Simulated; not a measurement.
# CdSe monolayer under uniaxial strain along the armchair direction, normal to a, with the width clamped, part 3 of 3

Aim: how do the optical modes of CdSe monolayer shift and split under this strain?

DFT PBEsol, scalar-relativistic, plane waves, PAW; PAW set soft_1.

So far, highest optical mode at the zone centre (no LO-TO term) (cm⁻¹): step 4 (modes at rest) 213; step 6 (strain 5 %) 192.

### Step 7. A member of the series: uniaxial strain of -3 % along the armchair direction, normal to a, with the width clamped (continued)

Step by step:

| step | energy less that of the first step (eV) | largest force component (eV/Å) |
| --- | --- | --- |
| 1 | 0.0000 | 0.1140 |
| 2 | -0.0011 | 0.0201 |
| 3 | -0.0014 | 0.0027 |
| 4 | -0.0014 | 0.0001 |

The run keeps the 2 symmetry operations that it works with, so distortions that break them were not tested.

The atoms that moved most (Å):

| atom | dx | dy | dz | length |
| --- | --- | --- | --- | --- |
| Cd1 | 0.000 | -0.007 | 0.020 | 0.021 |
| Se2 | 0.000 | 0.007 | -0.020 | 0.021 |

The relaxed structure:

```
Cd Se
1.0
     4.36146    0.00000    0.00000
    -2.18073    3.66382    0.00000
     0.00000    0.00000   24.40000
Cd Se
1 1
Direct
  0.33080 0.66160 0.41847
  0.66920 0.33840 0.40121
```

This step gave:

- gap on the k-mesh: 1.283 eV
- area per atom: 7.99 Å²

The largest force component left is 0.094 meV/Å.

### Step 8. Modes of this member: uniaxial strain of -3 % along the armchair direction, normal to a, with the width clamped

The zone-centre modes follow for uniaxial strain of -3 % along the armchair direction, normal to a, with the width clamped.

File input.yaml:

```yaml
crystal:
  lattice:
    - [4.36145681, 0.0, 0.0]
    - [-2.180728405, 3.6638184232, 0.0]
    - [0.0, 0.0, 24.4]
  atoms:
    - { symbol: Cd, position: [0.3307975284, 0.6615950568, 0.4184651146] }
    - { symbol: Se, position: [0.6692024716, 0.3384049432, 0.4012070166] }
  periodic: [true, true, false]
kpoints:
  mp_grid: { grid: [9, 9, 1] }
hamiltonian:
  xc: pbesol
  pseudopotentials: { kind: paw, paw: { folder: soft_1 }, xc_functional: pbe }
scf:
  occupations: { method: fixed }
output:
  eigenvalues: true
phonons:
  method: dfpt
```

On the command line:

```bash
$ dft run input.yaml --threads 4 --pin off --max-ram 16384MiB --backend cpu --events-out ev --progress --plain --runs-dir out
```

Numbers of over 12 decimals in the logs are rounded to 6 here.

Output:

```text
zone centre: on kpoints.mp_grid the ground state, and the responses unless they are solved on pairs of k-points, stand on 25 of the mesh's 81 k-points, reduced under 2 symmetry operations, with k and −k counted as one. Each operation leaves every solved displacement unchanged or reverses it
[...]
Crystal: 2 atoms, lattice volume = 389.902 Å³
[...]
k-point 2: bands = [... 14 lower, -12.8217, -7.6660, -6.6072, -6.2751, -2.6911, -0.9011 (-0.9012°), 0.2098, 0.4846]
  k-point 24: bands = [... 14 lower, -12.7190, -8.9675, -7.2934, -6.1495, -1.8613, -0.2445 (-0.2445°), 0.5067, 1.2480]
  ° read free of the cell's end (the report's vacuum.weakly_bound_levels)
[...]
ASR residual: 3.520e-5 → 0.000e0 eV/Å²; symmetrization residual: 8.594e-6 eV/Å²
  ASR residual per site (eV/Å²): 3.52e-5 2.59e-5
  Γ frequencies (cm⁻¹): 0.00 0.00 0.00 73.24 218.59 223.27
[...]
[key lines of the parts left out:]
SCF converged after 11 iterations
Free energy (F): -13608.826559 eV
Fermi energy:    -5.440695 eV
```

Elapsed: 47 s, on 4 threads of Arm Neoverse V1, shared host; peak memory 1.2 GiB; 3 min of CPU time.

Numbers from this step:

```
sum-rule residual before enforcement                    : 3.52e-5 eV/Å²
point group                                             : m
highest optical mode at the zone centre (no LO-TO term) : 223.3 cm⁻¹
lowest optical zone-centre mode                         : 73.24 cm⁻¹
```

Without the LO-TO term. Patterns of degenerate modes are one choice out of their space. Modes at Γ, with each element's share of the kinetic energy:

| mode | frequency (cm⁻¹) | symmetry | Cd % | Se % |
| --- | --- | --- | --- | --- |
| 1 | 0.0 | acoustic | 59 | 41 |
| 2 | 0.0 | acoustic | 59 | 41 |
| 3 | 0.0 | acoustic | 59 | 41 |
| 4 | 73.2 | A' | 41 | 59 |
| 5 | 218.6 | A' | 41 | 59 |
| 6 | 223.3 | A'' | 41 | 59 |

Displacements in mode 4 (73.2 cm⁻¹), the largest set to 1:
```
Cd1  0.00  0.00 -0.70
Se2  0.00  0.00  1.00
```

Displacements in mode 5 (218.6 cm⁻¹), the largest set to 1:
```
Cd1  0.00 -0.70  0.00
Se2  0.00  1.00  0.00
```

The lowest optical mode is real, 73.2 cm⁻¹, and the highest lies at 223.3 cm⁻¹.

For the highest optical mode at the zone centre (no LO-TO term), step 4 gave 213 cm⁻¹; this run, with strain -3 %, gives 223 cm⁻¹ (+5 %).

### Step 9. The series together

The members are set side by side, also those not shown above.

Energies are extrapolated to zero smearing, and E0 is that at rest; the cell is clamped and the atoms are relaxed. State of the crystal along the series:

| strain (%) | E - E0 (meV/atom) | gap on mesh (eV) |
| --- | --- | --- |
| -3 | 7.552 | 1.283 |
| -2 | 3.365 | 1.274 |
| -1 | 0.8398 | 1.262 |
| 0 | 0 | 1.247 |
| 1 | 0.859 | 1.164 |
| 2 | 3.426 | 1.078 |
| 3 | 7.704 | 0.9914 |
| 4 | 13.7 | 0.9105 |
| 5 | 21.6 | 0.845 |

Optical modes are counted from below at rest and tracked from member to member by their patterns, and modes that stay within 0.3 cm⁻¹ of each other stand once; labels, where given, are those at rest, then, where named, those of the strained cell; the cell is clamped and the atoms are relaxed. Optical modes along the series:

| strain (%) | optical mode 1 A1 to A' (cm⁻¹) | optical mode 2 E to A'' single part (cm⁻¹) | optical mode 3 E to A' single part (cm⁻¹) |
| --- | --- | --- | --- |
| -3 | 73.24 | 223.3 | 218.6 |
| -2 | 66.94 | 219.8 | 217.1 |
| -1 | 60.06 | 216.3 | 215.2 |
| 0 | 52.43 | 212.7 | 212.7 |
| 1 | 44.7 | 208.9 | 209.7 |
| 2 | 35.02 | 205.2 | 206.2 |
| 3 | 22.13 | 201.4 | 202.3 |
| 4 | 10.69 | 197.1 | 197.3 |
| 5 | 20.86 | 191.6 | 190.6 |

Value and slope at zero strain of a cubic (a lower polynomial where under five rows exist) through the rows within 2 % of rest. Slopes at rest:

| mode | frequency (cm⁻¹) | shift per percent of strain (cm⁻¹) |
| --- | --- | --- |
| optical mode 2 E to A'' single part | 212.7 | -3.68 |
| optical mode 3 E to A' single part | 212.7 | -2.76 |

### Step 10. Summary of results

```yaml
members: 9
highest_optical_mode_at_the_zone_centre_no_lo_to_term_at_rest: 212.7 cm⁻¹
optical_mode_2_e_to_a_single_part_shift_per_percent: -3.68 cm⁻¹
optical_mode_3_e_to_a_single_part_shift_per_percent: -2.76 cm⁻¹
```

In words: The strain lowers the symmetry: the level at 212.7 cm⁻¹ splits, into 191.6 and 190.6 cm⁻¹ at +5 %. The fastest shift in the table of slopes is -3.7 cm⁻¹ for each percent (optical mode 2 E to A'' single part). The width is clamped, so the contraction across the strain that a free sheet shows is left out. These are harmonic frequencies at zero temperature: anharmonic shifts, linewidths and thermal expansion are left out. The starting cell was built on a prototype and not taken from a measurement. The PAW files were made for PBE; the program adapts parts of them to the functional of the run, but their partial waves stay those of PBE, an approximation that was not tested in this session. Only the zone centre was solved, so an instability at another wavevector cannot show here. In a sheet the LO-TO splitting vanishes at the zone centre, so no such term is missing here.

[Logs are printed without paths, hosts, clocks, repeated set-up lines and the standing remarks that a program may print on its own settings, such as how far it seeks lower states.]

[Hosts, paths, dates, database ids (printed as entryN), source tags and the programs' standing remarks are cut or masked in the printed files.]
